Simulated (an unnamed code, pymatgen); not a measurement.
# BaTiCo5: calculated diffraction lines

```cif
data_sample
_cell_length_a 4.88327
_cell_length_b 4.88327
_cell_length_c 4.82030
_cell_angle_alpha 90.0000
_cell_angle_beta 90.0000
_cell_angle_gamma 90.0000
_space_group_name_H-M_alt 'P4/mmm'
_space_group_IT_number 123
loop_
_space_group_symop_operation_xyz
  'x,y,z'
  '-x,-y,-z'
  '-y,x,z'
  'y,-x,-z'
  '-x,-y,z'
  'x,y,-z'
  'y,-x,z'
  '-y,x,-z'
  'x,-y,-z'
  '-x,y,z'
  '-y,-x,-z'
  'y,x,z'
  '-x,y,-z'
  'x,-y,z'
  'y,x,-z'
  '-y,-x,z'
loop_
_atom_site_label
_atom_site_type_symbol
_atom_site_fract_x
_atom_site_fract_y
_atom_site_fract_z
_atom_site_occupancy
  Ba1 Ba 0.500000 0.500000 0.000000 1
  Co1 Co 0.000000 0.000000 0.000000 1
  Co2 Co 0.500000 0.000000 0.73645 1
  Ti1 Ti 0.000000 0.000000 0.500000 1
```

The structure is made up (other elements in a known structure type) and was relaxed with DFT (PBE) in that symmetry; it need not be stable.

Give the powder pattern for Cu Kα1 X-rays, λ = 1.54056 Å, 2θ from 0° to 85° (lines of intensity 1 or more; no thermal factor).

```
2θ (°)   d (Å)      I  hkl
18.390  4.8203   17.9  001
25.951  3.4305   28.1  101
31.853  2.8071   33.9  111
36.779  2.4416   97.9  200
41.420  2.1781    9.2  201
45.564  1.9892   11.9  211
45.878  1.9763  100.0  112
52.994  1.7265   32.3  220
56.576  1.6254    3.7  221
57.292  1.6068    2.4  003
59.930  1.5422    2.6  301
60.620  1.5263    2.5  103
63.173  1.4706    9.2  311
63.843  1.4568    1.2  113
70.044  1.3422    5.2  203
72.422  1.3039    3.1  321
72.657  1.3002   46.7  312
73.050  1.2942    3.0  213
78.241  1.2208    9.6  400
79.464  1.2051    4.3  004
81.215  1.1835    1.3  401
81.822  1.1762    3.4  223
84.090  1.1502    2.1  411
84.693  1.1435    1.0  303
```

The strongest lines are 112 at 45.88°, 200 at 36.78° and 312 at 72.66°. These are simulated lines (pymatgen; kinematic powder X-ray diffraction, neutral independent atoms without anomalous dispersion, Lorentz-polarisation factor of an unpolarised beam without monochromator).

Intensity goes as |F|² × multiplicity × Lorentz-polarisation factor, with F = Σ f exp(−B s²) × Σ exp 2πi(hx + ky + lz) over the elements, s = sin θ/λ (f in electrons):

| hkl | s (Å⁻¹) | Ba: f·T × phase sum | Co: f·T × phase sum | Ti: f·T × phase sum | abs F | m | LP | I |
| --- | --- | --- | --- | --- | --- | --- | --- | --- |
| 112 | 0.253 | 41.16 × (1.00) | 19.24 × (4.94) | 14.44 × (1.00) | 150.7 | 8 | 10.6 | 100.0 |
| 220 | 0.290 | 39.16 × (1.00) | 18.01 × (5.00) | 13.44 × (1.00) | 142.6 | 4 | 7.6 | 32.3 |
| 101 | 0.146 | 48.17 × (-1.00) | 23.06 × (1.00) | 17.79 × (-1.00) | 42.9 | 8 | 36.8 | 28.1 |

For 112, |F| is 99 % of what all atoms in phase would give; for 101 it is 24 %.

Predict the lines for neutrons of λ = 1.594 Å, 0° to 80° (lines of intensity 0.1 or more), with isotropic B of 0.48 Å² (Ba), 0.63 Å² (Co) and 0.64 Å² (Ti).

```tsv
2θ (°)	d (Å)	I	hkl
18.787	4.8833	38.9	100
19.034	4.8203	53.9	001
26.690	3.4530	18.2	110
26.868	3.4305	0.8	101
32.989	2.8071	100.0	111
38.103	2.4416	53.6	200
38.621	2.4101	4.2	002
42.809	2.1839	15.8	210
42.927	2.1781	44.5	201
43.279	2.1612	15.5	102
47.239	1.9892	0.5	211
47.566	1.9763	69.3	112
54.984	1.7265	27.2	220
55.376	1.7153	8.5	202
58.633	1.6278	4.5	300
58.727	1.6254	25.3	221
59.008	1.6183	17.8	212
59.475	1.6068	10.9	003
62.144	1.5442	7.3	310
62.235	1.5422	0.1	301
62.958	1.5263	0.1	103
65.634	1.4706	56.9	311
66.337	1.4568	14.4	113
69.201	1.4035	5.7	222
72.096	1.3544	6.4	320
72.433	1.3489	6.4	302
72.854	1.3422	31.3	203
75.360	1.3039	0.2	321
75.609	1.3002	63.1	312
76.023	1.2942	0.2	213
```

The strongest lines are 111 at 32.99°, 112 at 47.57° and 312 at 75.61°. Calculated with pymatgen: kinematic powder neutron diffraction, constant wavelength, bound coherent scattering lengths of natural elements, Lorentz factor 1/(sin² θ cos θ), nuclear scattering alone.

Intensity goes as |F|² × multiplicity × Lorentz factor, with F = Σ b exp(−B s²) × Σ exp 2πi(hx + ky + lz) over the elements, s = sin θ/λ (b in fm):

| hkl | s (Å⁻¹) | Ba: b·T × phase sum | Co: b·T × phase sum | Ti: b·T × phase sum | abs F | m | L | I |
| --- | --- | --- | --- | --- | --- | --- | --- | --- |
| 111 | 0.178 | 4.99 × (1.00) | 2.44 × (1.34) | -3.37 × (-1.00) | 11.6 | 8 | 12.9 | 100.0 |
| 201 | 0.230 | 4.94 × (1.00) | 2.41 × (0.66) | -3.32 × (-1.00) | 9.9 | 8 | 8.0 | 44.5 |
| 002 | 0.207 | 4.97 × (1.00) | 2.42 × (-2.94) | -3.34 × (1.00) | 5.5 | 2 | 9.7 | 4.2 |

For 111, |F| is 57 % of what all atoms in phase would give; for 002 it is 27 %.

Scattering powers: Ba Z = 56, b = 5.07 fm, Co Z = 27, b = 2.49 fm and Ti Z = 22, b = -3.438 fm. Ti scatters neutrons with a negative length.

Wall times of the underlying runs (BaTiCo5), all on 4 threads of Arm Neoverse V1, shared host:

| program | run | level | atoms | k-mesh | cutoff | wall time |
| --- | --- | --- | --- | --- | --- | --- |
| pymatgen | X-ray powder pattern | – | – | – | – | 1.4 s |
| pymatgen | neutron powder pattern | – | – | – | – | 1.3 s |
| unnamed code | cell relaxation | PBE, spin-polarised | 7 | 7×7×4 | 420 eV | 4.9 min |

[Logs are printed without paths, hosts, clocks, repeated set-up lines and the standing remarks that a program may print on its own settings, such as how far it seeks lower states.]

[A formula made up here can match a known compound.]
